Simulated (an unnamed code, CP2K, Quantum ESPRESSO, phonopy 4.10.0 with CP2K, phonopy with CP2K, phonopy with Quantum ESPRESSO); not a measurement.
# ScBr3 (Pm-3m): what a setting does to phonons from forces, part 3 of 3

Aim: how the phonons of ScBr3 (Pm-3m) from displaced cells move with one setting.

Quantum ESPRESSO 7.5; DFT LDA, scalar-relativistic, plane waves, JTH PAW pseudopotentials (first level; the others are named where they enter).

So far, highest optical zone-centre mode (no LO-TO term) (cm⁻¹): step 5 (from forces to phonons, Quantum ESPRESSO LDA (own cell)) 192; step 10 (from forces to phonons, shift 0.001 Å, LDA, phonopy 4.10.0 with CP2K) 196; step 13 (from forces to phonons, shift 0.005 Å, LDA, phonopy 4.10.0 with CP2K) 196; step 16 (from forces to phonons, shift 0.05 Å, LDA, phonopy 4.10.0 with CP2K) 197; step 19 (force constants by phonopy, shift 0.1 Å, LDA, phonopy 4.10.0 with CP2K) 201.

The structure was built from a prototype and need not be the compound's stable phase.

## (21) Displaced cells, shift 0.2 Å

Level of this step: DFT LDA, Gaussian and plane waves, DZVP-MOLOPT-SR-GTH basis, GTH pseudopotentials (CP2K).

File forces.py:

```python
import os
import numpy as np
from ase.io import read, write
from ase.units import Rydberg
from ase.calculators.cp2k import CP2K
from glob import glob

INP = '''&FORCE_EVAL
 &DFT
  &XC
   &XC_FUNCTIONAL PADE
   &END
  &END
  &MGRID
   REL_CUTOFF 60
  &END
  &QS
   EPS_DEFAULT 1E-12
  &END
  &KPOINTS
   SCHEME MONKHORST-PACK 6 6 6
   GAMMA_CENTERED T
  &END
  &SCF
   EPS_SCF 2E-8
   SCF_GUESS ATOMIC
   ADDED_MOS 8
   &DIAGONALIZATION
   &END
   &MIXING
    METHOD BROYDEN_MIXING
    ALPHA 0.2
    NBUFFER 10
   &END
   &SMEAR
    METHOD FERMI_DIRAC
    ELECTRONIC_TEMPERATURE 300
   &END
  &END
 &END
&END'''

def calculator(label):
    return CP2K(command='mpirun -n 2 cp2k.psmp -s', label=label, xc=None, basis_set='DZVP-MOLOPT-SR-GTH', basis_set_file='BASIS_MOLOPT',
                potential_file='GTH_POTENTIALS', pseudo_potential='GTH-PADE', cutoff=800 * Rydberg, max_scf=200,
                stress_tensor=False, print_level='MEDIUM', inp=INP)

forces = []
for name in sorted(glob('POSCAR-*')):
    atoms = read(name, format='vasp')
    atoms.calc = calculator(name.replace('POSCAR', 'disp'))
    forces.append(atoms.get_forces())
    print(name, 'energy', round(atoms.get_potential_energy(), 6), 'eV  largest force', round(float(abs(forces[-1]).max()), 5), 'eV/A', flush=True)
    atoms.calc.close()
np.save('forces.npy', np.array(forces))
```

File POSCAR:

```
Sc Br
 1.0000000000000000
     5.1616729000000001    0.0000000000000000    0.0000000000000000
     0.0000000000000000    5.1616729000000001    0.0000000000000000
     0.0000000000000000    0.0000000000000000    5.1616729000000001
 Sc  Br 
   1   3
Direct
  0.0000000000000000  0.0000000000000000  0.0000000000000000
  0.5000000000000000  0.0000000000000000  0.0000000000000000
  0.0000000000000000  0.5000000000000000  0.0000000000000000
  0.0000000000000000  0.0000000000000000  0.5000000000000000
```

File displace.py:

```python
import phonopy
from phonopy.interface.calculator import read_crystal_structure, write_supercells_with_displacements

cell, info = read_crystal_structure('POSCAR', interface_mode='vasp')
ph = phonopy.Phonopy(cell, supercell_matrix=[1, 1, 1], primitive_matrix='P')
ph.generate_displacements(distance=0.2)
write_supercells_with_displacements('vasp', ph.supercell, ph.supercells_with_displacements)
ph.save('phonopy_disp.yaml')
print(len(ph.supercells_with_displacements), 'displaced supercells of', len(ph.supercell), 'atoms')
```

Started as:

```
python displace.py
python forces.py
```

What it wrote:

```text
POSCAR-001 energy -2374.444487 eV  largest force 1.02668 eV/A
POSCAR-002 energy -2374.434412 eV  largest force 1.03722 eV/A
```

The largest force component is 1.0 eV/Å.

## (22) Force constants by phonopy, shift 0.2 Å

File phonons.py:

```python
import numpy as np
import phonopy

ph = phonopy.load('phonopy_disp.yaml', produce_fc=False, is_nac=False)
f = np.load('forces.npy')
ph.forces = f - f.mean(axis=1, keepdims=True)
ph.produce_force_constants()
ph.symmetrize_force_constants()
ph.run_qpoints([[0, 0, 0]])
print('THz', np.round(ph.qpoints.frequencies[0], 3))
ph.set_irreps([0, 0, 0], degeneracy_tolerance=0.05)
ph.show_irreps()
```

Started as:

```
python phonons.py
```

What it wrote:

```text
THz [-0.     0.     0.     1.41   1.41   1.41   2.41   2.41   2.41   6.513
  6.513  6.513]

-------------------------------
  Irreducible representations
-------------------------------
q-point: [0. 0. 0.]
Point group: m-3m
Point group at q-point: m-3m

Original rotation matrices:

     1         2         3         4         5         6
 --------  --------  --------  --------  --------  --------
  1  0  0  -1  0  0   0 -1  0   0  1  0  -1  0  0   1  0  0
  0  1  0   0 -1  0   1  0  0  -1  0  0   0 -1  0   0  1  0
  0  0  1   0  0 -1   0  0  1   0  0 -1   0  0  1   0  0 -1

     7         8         9        10        11        12
 --------  --------  --------  --------  --------  --------
[...]
13        14        15        16        17        18
 --------  --------  --------  --------  --------  --------
[...]
37        38        39        40        41        42
[...]
43        44        45        46        47        48
[...]
Transformation matrix:

 1.000  0.000  0.000
 0.000  1.000  0.000
 0.000  0.000  1.000
[...]
C4^2       sgh       C2        sgd       C3        S6
[...]
C2        sgd       C3        S6        C4        S4
[...]
C3        S6        C2        sgd       C3        S6
[...]
C4        S4        C3        S6        C4        S4
[...]
C3        S6        C2        sgd       C3        S6
 --------  --------  --------  --------  --------  --------
[...]
C2        sgd       C3        S6        C4        S4
 --------  --------  --------  --------  --------  --------
[...]
0  0 -1   0  0  1   0  0 -1   0  0  1   0  0 -1   0  0  1
  0 -1  0   0  1  0  -1  0  0   1  0  0   0  1  0   0 -1  0

Character table:

  1 (  -0.000): T1u
    ( 3,   0.0) ( 3, 180.0) ( 1,   0.0) ( 1, 180.0) ( 1, 180.0) ( 1,   0.0)
    ( 1,   0.0) ( 1, 180.0) ( 1, 180.0) ( 1,   0.0) ( 1, 180.0) ( 1,   0.0)
    ( 1, 180.0) ( 1,   0.0) ( 1, 180.0) ( 1,   0.0) ( 0,   0.0) ( 0,   0.0)
[...]
4 (   1.410): T2u
[...]
7 (   2.410): T1u
[...]
10 (   6.513): T1u
[...]
( 0,   0.0) ( 0,   0.0) ( 1, 180.0) ( 1,   0.0) ( 0,   0.0) ( 0,   0.0)
    ( 1, 180.0) ( 1,   0.0) ( 0,   0.0) ( 0,   0.0) ( 1,   0.0) ( 1, 180.0)
```

The highest optical mode goes from 192 cm⁻¹ in the first run to 217 cm⁻¹ in the same cell.

## (23) Side by side: Quantum ESPRESSO LDA JTH PAW 40 (own cell) and CP2K LDA DZVP-MOLOPT-SR-GTH 800, shift 0.2 A

Worked out from the results:

| Item | Value |
| --- | --- |
| root-mean-square difference | 22.48 cm⁻¹ |
| largest difference | 29.6 cm⁻¹ |

Optical modes, paired by symmetry label. Frequencies side by side, by row:

```csv
q (reciprocal lattice),mode,Quantum ESPRESSO LDA JTH PAW 40 (own cell) (cm⁻¹),"CP2K LDA DZVP-MOLOPT-SR-GTH 800, shift 0.2 A (cm⁻¹)"
0 0 0,4,41.81,47.05
0 0 0,5,41.81,47.05
0 0 0,6,41.81,47.05
0 0 0,7,50.79,80.39
0 0 0,8,50.79,80.39
0 0 0,9,50.79,80.39
0 0 0,10,192.5,217.2
0 0 0,11,192.5,217.2
0 0 0,12,192.5,217.2
```

The largest difference on the solved modes is 29.6 cm⁻¹, 15 % of the first level's highest frequency, on a mode that goes from 51 to 80 cm⁻¹.

## (24) All levels side by side

Results are set side by side.

Optical modes at the zone centre, no LO-TO term. Levels:

```csv
level,volume (Å³/atom),highest (cm⁻¹),median (cm⁻¹),lowest optical (cm⁻¹),imaginary modes
Quantum ESPRESSO LDA JTH PAW 40 (own cell),34.38,192.5,50.8,41.8,0
"CP2K LDA DZVP-MOLOPT-SR-GTH 800, shift 0.02 A",34.38,196,68.3,49.7,0
"CP2K LDA DZVP-MOLOPT-SR-GTH 800, shift 0.001 A",34.38,195.8,68.1,49.7,0
"CP2K LDA DZVP-MOLOPT-SR-GTH 800, shift 0.005 A",34.38,195.9,68.1,49.7,0
"CP2K LDA DZVP-MOLOPT-SR-GTH 800, shift 0.05 A",34.38,197.1,69.1,49.5,0
"CP2K LDA DZVP-MOLOPT-SR-GTH 800, shift 0.1 A",34.38,200.9,71.9,49,0
"CP2K LDA DZVP-MOLOPT-SR-GTH 800, shift 0.2 A",34.38,217.2,80.4,47,0
```

The highest mode spans 192.5 to 217.2 cm⁻¹ over the rows.

## (25) Outcome

- space group after relaxation: Pm-3m
- highest and lowest optical mode, Quantum ESPRESSO LDA JTH PAW 40 (own cell): 192 and 42 cm⁻¹
- highest and lowest optical mode, CP2K LDA DZVP-MOLOPT-SR-GTH 800, shift 0.02 A: 196 and 50 cm⁻¹
- highest and lowest optical mode, CP2K LDA DZVP-MOLOPT-SR-GTH 800, shift 0.001 A: 196 and 50 cm⁻¹
- highest and lowest optical mode, CP2K LDA DZVP-MOLOPT-SR-GTH 800, shift 0.005 A: 196 and 50 cm⁻¹
- highest and lowest optical mode, CP2K LDA DZVP-MOLOPT-SR-GTH 800, shift 0.05 A: 197 and 50 cm⁻¹
- highest and lowest optical mode, CP2K LDA DZVP-MOLOPT-SR-GTH 800, shift 0.1 A: 201 and 49 cm⁻¹
- highest and lowest optical mode, CP2K LDA DZVP-MOLOPT-SR-GTH 800, shift 0.2 A: 217 and 47 cm⁻¹
- highest optical zone-centre mode (no LO-TO term) (first level): 192.5 cm⁻¹

Beside shift 0.02 A, shift 0.001 A, shift 0.005 A and shift 0.05 A hold all modes within the tolerance of 2 cm⁻¹, while shift 0.2 A moves one by 21.2 cm⁻¹. Against the plane-wave reference shift 0.02 A misses by 5.8 % of its highest frequency (root mean square), an offset that the series doesn't resolve (program, basis, potentials). With Quantum ESPRESSO LDA the optical modes of ScBr3 at the zone centre run from 42 to 192 cm⁻¹, so it is stable at Γ. Without the LO-TO term the highest polar mode is the transverse one. No row of the table has an imaginary mode at the zone centre; other wavevectors were not solved. All members share one cell. Only the limit of small shifts gives harmonic frequencies; anharmonic terms grow as the square of the shift, soonest in soft modes. Linewidths and thermal expansion are left out. The unnamed code's run uses PAW files made for PBE under another functional. The structure is a hypothetical one, built on a prototype.

[Host names and launcher messages were left out of these logs when they were recorded.]

[Logs are printed without paths, hosts, clocks, repeated set-up lines and the standing remarks that a program may print on its own settings, such as how far it seeks lower states.]

[Hosts, paths, dates, database ids (printed as entryN), source tags and the programs' standing remarks are cut or masked in the printed files.]
